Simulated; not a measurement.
# AlN (honeycomb monolayer): band edges against the vacuum level, part 2 of 2

How far do hybrids and GW move each band edge of AlN (honeycomb monolayer) on an absolute scale?

Density functionals and G0W0, plane waves, PAW, Coulomb interaction cut off across the vacuum. Known limits of the many-body steps: not at the basis limit; coarse mesh for a sheet.

So far. Step 5 (PBE0, 6×6×1 mesh): The gap stands +1.84 eV against PBE. Step 6 (G0W0@PBE, 66 bands, 6×6×1 mesh): The gap on the mesh goes from 2.90 eV to 4.96 eV, a correction of +2.06 eV. Between the two edge states, bare exchange in place of the xc potential would open the gap by 7.20 eV, and correlation takes back 5.14 eV.

## (7) G0W0@PBE, 180 bands, 6×6×1 mesh

Level of this step: G0W0 on PBE, plane waves, PAW; PAW set soft_1.

Bands and screening cutoff are moved together, since each hides the error of the other.

File input.yaml:

```yaml
crystal:
  lattice:
    - [3.1264613863, 0.0, 0.0]
    - [-1.5632306931, 2.7075949845, 0.0]
    - [0.0, 0.0, 23.2]
  atoms:
    - { symbol: Al, position: [0.3333333333, 0.6666666667, 0.5000000517] }
    - { symbol: "N", position: [0.6666666667, 0.3333333333, 0.4999999483] }
  periodic: [true, true, false]
kpoints:
  mp_grid: { grid: [6, 6, 1] }
hamiltonian:
  xc: pbe
  pseudopotentials: { kind: paw, paw: { folder: soft_1 } }
scf:
  occupations: { method: fixed }
gw:
  n_empty_bands: 176
  ecut_chi: 54.0
  qp_bands: [v2, c2]
  qp_kpoints: band_edges
  screening: { model: contour_deformation }
```

Run with:

```sh
dft run input.yaml --threads 4 --pin off --max-ram 17510MiB --backend cpu --events-out ev --progress --plain --runs-dir out
```

Numbers of over 12 decimals in the logs are rounded to 6 here.

Log:

```text
[...]
Crystal: 2 atoms, lattice volume = 196.392 Å³
Basis set: ecut = 420 eV, 3809 PW (Γ)
Bands: 8, of which v1, the nominal top of the filled ones, is band 4 counted from 1 (3 counted from 0)
Symmetry: 12 space group operations
[...]
k-points: 7 of 36 (time reversal used)
[...]
1     6     -0.0202    -2.2545    -1.2824    -4.2989  0.8886     0.7489     0.7418  root
[...]
6     3     -8.9131   -20.3370     3.8236   -15.0780  0.7371   -10.4173   -10.3485  root
     6     4     -5.3167   -19.5489     2.7534   -15.6268  0.7713    -6.5109    -6.4854  root
     6     5      0.7142    -3.9205    -3.2046    -8.3349  0.8158     1.9515     1.9240  root
     6     6      2.7684    -5.2378    -3.6060   -10.2377  0.7668     4.2355     4.1623  root
[key lines of the parts left out:]
SCF converged after 8 iterations
Free energy (F): -923.239321 eV
Fermi energy:    -5.316670 eV
```

Elapsed: 20 s, on 4 threads of Arm Neoverse V1, shared host; peak memory 1 GiB.

Numbers from this step:

- bands summed: 180
- plane waves in the screening matrix: 153
- G0W0 gap on the mesh: 5.081 eV
- k of the valence top: 0.3333, 0.3333, 0
- k of the conduction bottom: 0, 0, 0
- starting gap on the mesh: 2.905 eV
- least direct G0W0 gap on the computed points: 5.654 eV

Against the run with 6×6×1 mesh, 62 empty bands, screening to 27 eV, PAW set soft_1 files, the gap moves by +0.12 eV.

## (8) G0W0@PBE, 384 bands, 6×6×1 mesh

Changes to input.yaml since step 7:

```diff
@@ -16,5 +16,6 @@
   occupations: { method: fixed }
+  convergence: { dr2_threshold: 1.0e-10 }
 gw:
-  n_empty_bands: 176
-  ecut_chi: 54.0
+  n_empty_bands: 380
+  ecut_chi: 90.0
   qp_bands: [v2, c2]
```

Log:

```text
[...]
Crystal: 2 atoms, lattice volume = 196.392 Å³
Basis set: ecut = 420 eV, 3809 PW (Γ)
Bands: 8, of which v1, the nominal top of the filled ones, is band 4 counted from 1 (3 counted from 0)
Symmetry: 12 space group operations
[...]
k-points: 7 of 36 (time reversal used)
[...]
1     6     -0.0202    -2.2548    -1.3384    -4.2994  0.8884     0.6918     0.6860  root
[...]
6     3     -8.9134   -20.3371     3.6420   -15.0780  0.7356   -10.6189   -10.5304  root
     6     4     -5.3169   -19.5490     2.5252   -15.6268  0.7658    -6.7514    -6.7138  root
     6     5      0.7140    -3.9205    -3.2701    -8.3349  0.8164     1.8821     1.8582  root
     6     6      2.7682    -5.2379    -3.7217   -10.2378  0.7666     4.1065     4.0465  root
[key lines of the parts left out:]
SCF converged after 10 iterations
Free energy (F): -923.239321 eV
Fermi energy:    -5.316924 eV
```

Elapsed: 91 s, on 4 threads; peak memory 2.5 GiB; 5.8 min of CPU time.

Numbers from this step:

| Quantity | Value |
| --- | --- |
| bands summed | 384 |
| plane waves in the screening matrix | 413 |
| G0W0 gap on the mesh | 5.309 eV |
| k of the valence top | 0.3333, 0.3333, 0 |
| k of the conduction bottom | 0, 0, 0 |
| starting gap on the mesh | 2.905 eV |
| least direct G0W0 gap on the computed points | 5.954 eV |

Against the run with 6×6×1 mesh, 176 empty bands, screening to 54 eV, PAW set soft_1 files, the gap moves by +0.23 eV.

## (9) G0W0@PBE, 703 bands, 6×6×1 mesh

Changes to input.yaml since step 8:

```diff
@@ -16,6 +16,5 @@
   occupations: { method: fixed }
-  convergence: { dr2_threshold: 1.0e-10 }
 gw:
-  n_empty_bands: 380
-  ecut_chi: 90.0
+  n_empty_bands: 699
+  ecut_chi: 135.0
   qp_bands: [v2, c2]
```

Log:

```text
[...]
Crystal: 2 atoms, lattice volume = 196.392 Å³
Basis set: ecut = 420 eV, 3809 PW (Γ)
Bands: 8, of which v1, the nominal top of the filled ones, is band 4 counted from 1 (3 counted from 0)
Symmetry: 12 space group operations
[...]
k-points: 7 of 36 (time reversal used)
[...]
5     6      1.4340    -4.4458    -3.0725    -8.6577  0.8148     2.6007     2.5733  root
     6     3     -8.9131   -20.3370     3.5113   -15.0780  0.7339   -10.7664   -10.6608  root ?
     6     4     -5.3167   -19.5489     2.3545   -15.6268  0.7624    -6.9335    -6.8843  root
     6     5      0.7142    -3.9205    -3.2970    -8.3349  0.8168     1.8541     1.8315  root
     6     6      2.7684    -5.2378    -3.7960   -10.2377  0.7662     4.0228     3.9723  root
[key lines of the parts left out:]
SCF converged after 8 iterations
Free energy (F): -923.239321 eV
Fermi energy:    -5.316670 eV
```

Elapsed: 5.8 min, on 4 threads; peak memory 5.7 GiB; 22 min of CPU time.

Numbers from this step:

```yaml
bands_summed: 703
plane_waves_in_the_screening_matrix: 649
g0w0_gap_on_the_mesh: 5.448 eV
k_of_the_valence_top: 0.3333, 0.3333, 0
k_of_the_conduction_bottom: 0, 0, 0
starting_gap_on_the_mesh: 2.905 eV
least_direct_g0w0_gap_on_the_computed_points: 6.134 eV
```

Against the run with 6×6×1 mesh, 380 empty bands, screening to 90 eV, PAW set soft_1 files, the gap moves by +0.14 eV.

## (10) Edges on one scale

Energies in eV below the vacuum level of the top face. Times are wall times on 4 threads of Arm Neoverse V1, shared host, good to a factor of about two.

```csv
level,mesh,ionisation potential,electron affinity,difference,time
PBE,9×9×1,5.32,2.41,2.91,1.8 s
r2SCAN,9×9×1,5.54,2.14,3.40,3.7 s
HSE06,6×6×1,6.05,2.04,4.02,14 s
PBE0,6×6×1,6.45,1.70,4.74,15 s
"G0W0@PBE, 66 bands",6×6×1,6.31,1.35,4.96,5.3 s
"G0W0@PBE, 180 bands",6×6×1,6.49,1.40,5.08,20 s
"G0W0@PBE, 384 bands",6×6×1,6.71,1.40,5.31,91 s
"G0W0@PBE, 703 bands",6×6×1,6.88,1.44,5.45,5.8 min
```

## (11) Results

```json
{
 "PBE": "IP 5.32 eV, EA 2.41 eV",
 "r2SCAN": "IP 5.54 eV, EA 2.14 eV",
 "HSE06": "IP 6.05 eV, EA 2.04 eV",
 "PBE0": "IP 6.45 eV, EA 1.70 eV",
 "G0W0@PBE, 703 bands (short of the band limit)": "IP 6.88 eV, EA 1.44 eV",
 "estimated G0W0 limit": "IP 7.09 eV, EA 1.47 eV",
 "known limits": "not at the basis limit; coarse mesh for a sheet"
}
```

**Reading.** From 66 to 703 bands the ionisation potential grows by +0.57 eV while the gap changes by +0.49 eV. A line in one over the bands estimates limits of 7.09 eV and 1.47 eV; the pair below gives 6.92 eV for the first, so the estimate is still climbing and is likely low. Against PBE, G0W0 at that limit moves the valence edge by −1.77 eV and the conduction edge by +0.94 eV. Absolute G0W0 levels, the valence edge above all, usually converge more slowly with bands than the gap, and all values hold for this one mesh. The mesh in the plane is coarse for a sheet; gap and any exciton binding can still move on denser ones.

[Paths, hosts, dates, memory and timing lines, banners, echoed tables and standing remarks are left out of the program output.]

[Logs are printed without paths, hosts, clocks, repeated set-up lines and the standing remarks that a program may print on its own settings, such as how far it seeks lower states.]

[Runs of the session that timed out or met a known fault of the program may be left out.]

[Cells called generated may have been cut or substituted from an entry of the Crystallography Open Database or the Materials Project.]

[Hosts, paths, dates, database ids (printed as entryN), source tags and the programs' standing remarks are cut or masked in the printed files.]
